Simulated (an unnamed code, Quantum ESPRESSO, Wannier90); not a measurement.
# Ballistic channels from Wannier functions: zigzag W chain, bond 2.25 Å, width 1.6 Å, part 3 of 5

Wanted: localised orbitals and the quantum conductance of this wire: zigzag W chain, bond 2.25 Å, width 1.6 Å.

Quantum ESPRESSO 7.5 and Wannier90 3.1.0; plane-wave DFT, PBE, GBRV ultrasoft pseudopotentials; cross-check by the unnamed code with PAW datasets.

So far. Step 2 (Ground state): The run needed 15 iterations to bring the estimated error under 1e-07 Ry; the largest force on any atom, held or free, is 2.84 eV/Å.

### 6. Localisation, bands and conductance

Level of this step: maximally localised Wannier functions and ballistic conductance; plane-wave DFT, PBE, GBRV ultrasoft pseudopotentials (Wannier90).

After disentangling and localising, transport_mode = bulk builds principal layers from hoppings within dist_cutoff and counts open channels.

The input, wan.win:

```
num_wann = 18
num_bands = 38
num_iter = 200
num_print_cycles = 20
conv_tol = 1e-8
conv_window = 5
guiding_centres = true
dis_num_iter = 1500
dis_conv_tol = 1e-8
dis_win_min = -11.1520
dis_win_max = 8.8480
dis_froz_max = 1.3480
search_shells = 120
fermi_energy = -0.1520

transport = true
transport_mode = bulk
one_dim_axis = z
dist_cutoff = 18.88
dist_cutoff_mode = one_dim
tran_win_min = -4.0
tran_win_max = 2.0
tran_energy_step = 0.02

bands_plot = true
bands_num_points = 96
begin kpoint_path
G 0.0 0.0 0.0 Z 0.0 0.0 0.5
end kpoint_path

begin projections
W:s;p;d
end projections

begin unit_cell_cart
ang
  9.0000000000 0.0000000000 0.0000000000
  0.0000000000 8.0000000000 0.0000000000
  0.0000000000 0.0000000000 3.1638584039
end unit_cell_cart

begin atoms_frac
  W  -0.0888888889 0.0000000000 0.0000000000
  W  0.0888888889 0.0000000000 0.5000000000
end atoms_frac

mp_grid = 1 1 12
begin kpoints
  0.0 0.0 0.0000000000
  0.0 0.0 0.0833333333
  0.0 0.0 0.1666666667
  0.0 0.0 0.2500000000
  0.0 0.0 0.3333333333
  0.0 0.0 0.4166666667
  0.0 0.0 0.5000000000
  0.0 0.0 0.5833333333
  0.0 0.0 0.6666666667
  0.0 0.0 0.7500000000
  0.0 0.0 0.8333333333
  0.0 0.0 0.9166666667
end kpoints
```

On the command line:

```console
OMP_NUM_THREADS=1 wannier90.x wan > wan.run.log
```

Log:

```text
[banner, memory and clock lines left out]
+---------------------------------------------------+
             |                                                   |
             |                   WANNIER90                       |
             |                                                   |
             +---------------------------------------------------+
             |                                                   |
             |        Welcome to the Maximally-Localized         |
             |        Generalized Wannier Functions code         |
             |                             |
             |                                                   |
             |                                                   |
             |  Wannier90 Developer Group:                       |
             |    Giovanni Pizzi    (EPFL)                       |
             |    Valerio Vitale    (Cambridge)                  |
             |    David Vanderbilt  (Rutgers University)         |
             |    Nicola Marzari    (EPFL)                       |
             |    Ivo Souza         (Universidad del Pais Vasco) |
             |    Arash A. Mostofi  (Imperial College London)    |
             |    Jonathan R. Yates (University of Oxford)       |
             |                                                   |
             |  For the full list of Wannier90 3.x authors,      |
             |  please check the code documentation and the      |
             |  README on the GitHub page of the code            |
             |                                                   |
             |                                                   |
             |                                                   |
             |  [ref] "Wannier90 as a community code:            |
             |        new features and applications",            |
             |        165902 (2020).                             |
             |            |
             |                                                   |
             |  in any publications arising from the use of      |
             |                                                   |
             |  [ref] "Maximally Localized Generalised Wannier   |
             |         Functions for Composite Energy Bands"     |
             |         N. Marzari and D. Vanderbilt              |
             |         Phys. Rev. B 56 12847 (1997)              |
             |                                                   |
             |  [ref] "Maximally Localized Wannier Functions     |
             |         for Entangled Energy Bands"               |
             |         I. Souza, N. Marzari and D. Vanderbilt    |
             |         Phys. Rev. B 65 035109 (2001)             |
             |                                                   |
             |                                                   |
             | Copyright (c) 1996-2020                           |
             |        The Wannier90 Developer Group and          |
             |        individual contributors                    |
             |                                                   |
             |      Release: 3.1.0        5th March    2020      |
             |                                                   |
             | This program is free software; you can            |
             | redistribute it and/or modify it under the terms  |
             | of the GNU General Public License as published by |
             | the Free Software Foundation; either version 2 of |
             | the License, or (at your option) any later version|
             |                                                   |
             | This program is distributed in the hope that it   |
             | will be useful, but WITHOUT ANY WARRANTY; without |
             | even the implied warranty of MERCHANTABILITY or   |
             | FITNESS FOR A PARTICULAR PURPOSE. See the GNU     |
             | General Public License for more details.          |
             |                                                   |
             | You should have received a copy of the GNU General|
             | Public License along with this program; if not,   |
             | write to the Free Software Foundation, Inc.,      |
             | 675 Mass Ave, Cambridge, MA 02139, USA.           |
             |                                                   |
             +---------------------------------------------------+
[date or host left out]
             +---------------------------------------------------+

 ******************************************************************************
 * -> Using CODATA 2006 constant values                                       *
 *    (                      *
 * -> Using Bohr value from CODATA                                            *
 ******************************************************************************

 Running in serial (with parallel executable)

                                    ------
                                    SYSTEM
                                    ------

                              Lattice Vectors (Ang)
                    a_1     9.000000   0.000000   0.000000
                    a_2     0.000000   8.000000   0.000000
                    a_3     0.000000   0.000000   3.163858

                   Unit Cell Volume:     227.79781  (Ang^3)

                        Reciprocal-Space Vectors (Ang^-1)
                    b_1     0.698132   0.000000   0.000000
                    b_2     0.000000   0.785398   0.000000
                    b_3     0.000000   0.000000   1.985925

 *----------------------------------------------------------------------------*
 |   Site       Fractional Coordinate          Cartesian Coordinate (Ang)     |
 +----------------------------------------------------------------------------+
 | W    1  -0.08889   0.00000   0.00000   |   -0.80000   0.00000   0.00000    |
 | W    2   0.08889   0.00000   0.50000   |    0.80000   0.00000   1.58193    |
 *----------------------------------------------------------------------------*
                                ------------
                                K-POINT GRID
                                ------------

             Grid size =  1 x  1 x 12      Total points =   12

 *---------------------------------- MAIN ------------------------------------*
 |  Number of Wannier Functions               :                18             |
 |  Number of Objective Wannier Functions     :                18             |
 |  Number of input Bloch states              :                38             |
[...]
Cycle:     60
[...]
Sum of centres and spreads (  4.769305, -4.620223, 17.401405 )    45.49044539

     60    -0.919E-02     0.5761240533       45.4904454230       2.15  <-- CONV
        O_D=      0.3044322 O_OD=     10.7857028 O_TOT=     45.4904454 <-- SPRD
 Delta: O_D=  0.2278401E-02 O_OD= -0.1146449E-01 O_TOT= -0.9186086E-02 <-- DLTA
 Cycle:     80
[...]
Sum of centres and spreads (  4.746754, -4.671645, 17.401361 )    45.33916466

     80    -0.913E-02     0.6248297656       45.3391646925       2.21  <-- CONV
        O_D=      0.2929533 O_OD=     10.6459010 O_TOT=     45.3391647 <-- SPRD
 Delta: O_D=  0.2205822E-02 O_OD= -0.1133553E-01 O_TOT= -0.9129710E-02 <-- DLTA
 Cycle:    100
[...]
Sum of centres and spreads (  4.740317, -4.672088, 17.401675 )    45.30503809

    100    -0.150E-02     0.3310373467       45.3050381238       2.27  <-- CONV
        O_D=      0.2899033 O_OD=     10.6148244 O_TOT=     45.3050381 <-- SPRD
 Delta: O_D=  0.3989982E-02 O_OD= -0.5490872E-02 O_TOT= -0.1500891E-02 <-- DLTA

 Writing checkpoint file wan.chk... done

 Cycle:    120
[...]
Sum of centres and spreads (  4.698307, -4.786814, 17.401665 )    45.21071819

    120    -0.119E-01     0.3803341120       45.2107182279       2.33  <-- CONV
        O_D=      0.2786498 O_OD=     10.5317580 O_TOT=     45.2107182 <-- SPRD
 Delta: O_D= -0.2595422E-02 O_OD= -0.9268359E-02 O_TOT= -0.1186378E-01 <-- DLTA
 Cycle:    140
[...]
Sum of centres and spreads (  4.679474, -4.852741, 17.401684 )    45.10030157

    140    -0.168E-02     0.3042393639       45.1003016022       2.39  <-- CONV
        O_D=      0.2621760 O_OD=     10.4378151 O_TOT=     45.1003016 <-- SPRD
 Delta: O_D= -0.3326760E-03 O_OD= -0.1347950E-02 O_TOT= -0.1680626E-02 <-- DLTA
 Cycle:    160
[...]
Sum of centres and spreads (  4.653962, -4.882112, 14.265851 )   110.20479910

    160    -0.556E+01    54.8066222067      110.2047991365       2.45  <-- CONV
        O_D=     44.9929168 O_OD=     30.8115719 O_TOT=    110.2047991 <-- SPRD
 Delta: O_D= -0.5972469E+01 O_OD=  0.4157932E+00 O_TOT= -0.5556676E+01 <-- DLTA
 Cycle:    180
[...]
Sum of centres and spreads (  4.680916, -4.901729, 14.239310 )    45.34859713

    180    -0.222E+00     2.0018802355       45.3485971681       2.50  <-- CONV
        O_D=      0.3635160 O_OD=     10.5847707 O_TOT=     45.3485972 <-- SPRD
 Delta: O_D= -0.1366203E+00 O_OD= -0.8541886E-01 O_TOT= -0.2220391E+00 <-- DLTA
 Cycle:    200
[...]
Sum of centres and spreads (  4.633917, -5.006992, 14.237772 )    45.02262688

    200    -0.249E-02     0.1861992065       45.0226269155       2.56  <-- CONV
        O_D=      0.2531400 O_OD=     10.3691765 O_TOT=     45.0226269 <-- SPRD
 Delta: O_D=  0.1286478E-03 O_OD= -0.2622240E-02 O_TOT= -0.2493592E-02 <-- DLTA

 Writing checkpoint file wan.chk... done

 Final State
[...]
WF centre and spread   11  (  4.044612, -1.620918, -0.000597 )     4.36771601
  WF centre and spread   12  (  1.380322, -1.560740,  1.590511 )     3.61406725
  WF centre and spread   13  (  1.655284,  1.461422,  1.590996 )     3.25490526
  WF centre and spread   14  (  0.400294,  0.020566,  1.615922 )     2.04027243
  WF centre and spread   15  (  0.942193,  0.003945,  1.524274 )     1.68450650
  WF centre and spread   16  (  0.833818,  0.001870,  1.578431 )     1.40395723
  WF centre and spread   17  (  0.883275,  0.015816,  1.583739 )     1.42563075
  WF centre and spread   18  (  0.729207,  0.002155,  1.581817 )     1.45187911
  Sum of centres and spreads (  4.633917, -5.006992, 14.237772 )    45.02262688

         Spreads (Ang^2)       Omega I      =    34.400310413
        ================       Omega D      =     0.253139983
                               Omega OD     =    10.369176519
    Final Spread (Ang^2)       Omega Total  =    45.022626915

 Writing checkpoint file wan.chk... done

 *---------------------------------------------------------------------------*
 |                               PLOTTING                                    |
 *---------------------------------------------------------------------------*

 Translated centres
    translation centre in fractional coordinate:  0.000000  0.000000  0.250000
  WF centre     1  (  0.462577,  0.006507, -0.000022 )
  WF centre     2  ( -1.145149, -3.768375,  1.582015 )
  WF centre     3  ( -1.965137, -0.397088, -0.000464 )
  WF centre     4  ( -1.416936,  1.280252,  0.000841 )
  WF centre     5  ( -0.768411,  0.004413, -0.001294 )
  WF centre     6  ( -0.867642,  0.001663,  0.001069 )
  WF centre     7  ( -0.832341,  0.009704, -0.003339 )
  WF centre     8  ( -0.856639, -0.462880,  0.002071 )
  WF centre     9  ( -0.717675,  0.070842, -0.000042 )
  WF centre    10  (  1.872265, -0.076145,  1.591846 )
  WF centre    11  (  4.044612, -1.620918, -0.000597 )
  WF centre    12  (  1.380322, -1.560740,  1.590511 )
  WF centre    13  (  1.655284,  1.461422,  1.590996 )
  WF centre    14  (  0.400294,  0.020566,  1.615922 )
  WF centre    15  (  0.942193,  0.003945,  1.524274 )
  WF centre    16  (  0.833818,  0.001870,  1.578431 )
  WF centre    17  (  0.883275,  0.015816,  1.583739 )
  WF centre    18  (  0.729207,  0.002155,  1.581817 )

 Calculating interpolated band-structure

 *---------------------------------------------------------------------------*
 |                              TRANSPORT                                    |
 *---------------------------------------------------------------------------*

 Calculation of Quantum Conductance and DoS: bulk mode

 Maximum imaginary part of the real-space Hamiltonian:     0.233653

     Maximum real part of the real-space Hamiltonian at each lattice point
            Lattice point R           Max |H_ij(R)|
                  -7                     0.000000
                  -6                     0.002575
                  -5                     0.007621
                  -4                     0.019203
                  -3                     0.097954
                  -2                     0.294665
                  -1                     2.112940
                   0                     5.386968
                   1                     2.112940
                   2                     0.294665
                   3                     0.097954
                   4                     0.019203
                   5                     0.007621
                   6                     0.002575
                   7                     0.000000

 Number of unit cells inside the principal layer:     6
 Number of Wannier Functions inside the principal layer:   108

 Calculating quantum conductance and density of states... done

 All done: wannier90 exiting
[key lines of the parts left out:]
|  Fermi energy (eV)                         :            -0.152             |
```

This step gave:

| Property | Result |
| --- | --- |
| lead channels at the Fermi level, one spin | 2.000 |
| total spread | 45.02 Å² |
| gauge-invariant spread | 34.40 Å² |
| largest misfit to plane-wave levels between mesh points, inside the frozen window | 0.004445 eV |

Per spin. The quantum conductance of the perfect wire, open channels by energy, zero at the Fermi level:

```tsv
energy (eV)	quantum conductance of the perfect wire, open channels
-4.000	2
-3.800	2
-3.600	2
-3.400	2
-3.200	2
-3.000	2
-2.800	2
-2.600	2
-2.400	2
-2.200	4.00
-2.000	6.00
-1.800	5.99
-1.600	5
-1.400	5
-1.200	5.00
-1.020	3.00
-0.800	3
-0.600	3
-0.400	3
-0.200	3
0.000	2.00
0.200	1
0.400	1
0.600	1
0.800	1
1.000	2.01
1.200	4.00
1.400	2
1.600	4.00
1.800	3.00
2.000	3
```

Wannier functions:

```tsv
no.	x (Å)	y (Å)	z (Å)	spread (Å²)
1	0.4626	0.006507	-2.20e-5	2.698
2	-1.145	-3.768	4.746	4.688
3	-1.965	-0.3971	-4.64e-4	2.405
4	-1.417	1.28	8.41e-4	2.863
5	-0.7684	0.004413	-0.001294	1.848
6	-0.8676	0.001663	0.001069	1.644
7	-0.8323	0.009704	-0.003339	1.387
8	-0.8566	-0.4629	0.002071	1.728
9	-0.7177	0.07084	-4.20e-5	1.505
10	1.872	-0.07615	-1.572	5.013
11	4.045	-1.621	-5.97e-4	4.368
12	1.38	-1.561	1.591	3.614
13	1.655	1.461	1.591	3.255
14	0.4003	0.02057	1.616	2.04
15	0.9422	0.003945	1.524	1.685
16	0.8338	0.00187	1.578	1.404
17	0.8833	0.01582	1.584	1.426
18	0.7292	0.002155	1.582	1.452
```

Electronic bands along the path, in eV, zero at the Fermi level; # counts the bands kept:

```tsv
point	#3	#4	#5	#6	#7	#8	#9	#10
Γ	-1.79	-1.32	-1.26	-0.04	0.12	0.94	1.60	2.01
halfway	-2.03	-1.69	-1.54	-0.72	1.16	1.72	2.18	2.66
Z	-1.35	-1.35	-0.10	-0.10	1.00	1.00	2.77	2.77
```

Bands and channels are those of the Wannier model: bands that were not projected, and all outside the frozen window, are missing or only approximate.

Disentanglement stopped at its cap on iterations, so these spreads are not final.

At least 2 of the functions sit far from every atom, off the bonds: the outer window has let in states of the vacuum, so the basis is not the atomic one that was projected.

### 7. Neighbour list from wannier90 -pp, with dist_cutoff = 3.8

A sensitivity test on the input.

wan_w.win, as its differences from the input of step 6:

```diff
@@ -18,3 +18,3 @@
 one_dim_axis = z
-dist_cutoff = 18.88
+dist_cutoff = 3.8
 dist_cutoff_mode = one_dim
```

On the command line:

```console
OMP_NUM_THREADS=1 wannier90.x -pp wan_w > wan_w.pp.log
```

### 8. Overlaps and projections

The same post-processing, on the changed run.

The input, wan_w.p2w.in:

```
&inputpp
  prefix = 'nscf'
  outdir = './out'
  seedname = 'wan_w'
  write_mmn = .true.
  write_amn = .true.
  write_unk = .false.
/
```

On the command line:

```console
OMP_NUM_THREADS=1 mpirun -n 2 pw2wannier90.x -in wan_w.p2w.in > wan_w.p2w.out
```

(Continued in part 4 of 5.)

[Logs are printed without paths, hosts, clocks, repeated set-up lines and the standing remarks that a program may print on its own settings, such as how far it seeks lower states.]

[Hosts, paths, dates, database ids (printed as entryN), source tags and the programs' standing remarks are cut or masked in the printed files.]

[Maps of the electrostatic potential energy from the unnamed code leave out the sawtooth potential of an applied field or a dipole correction, so their vacuum need not be flat; planar profiles and work functions include it.]
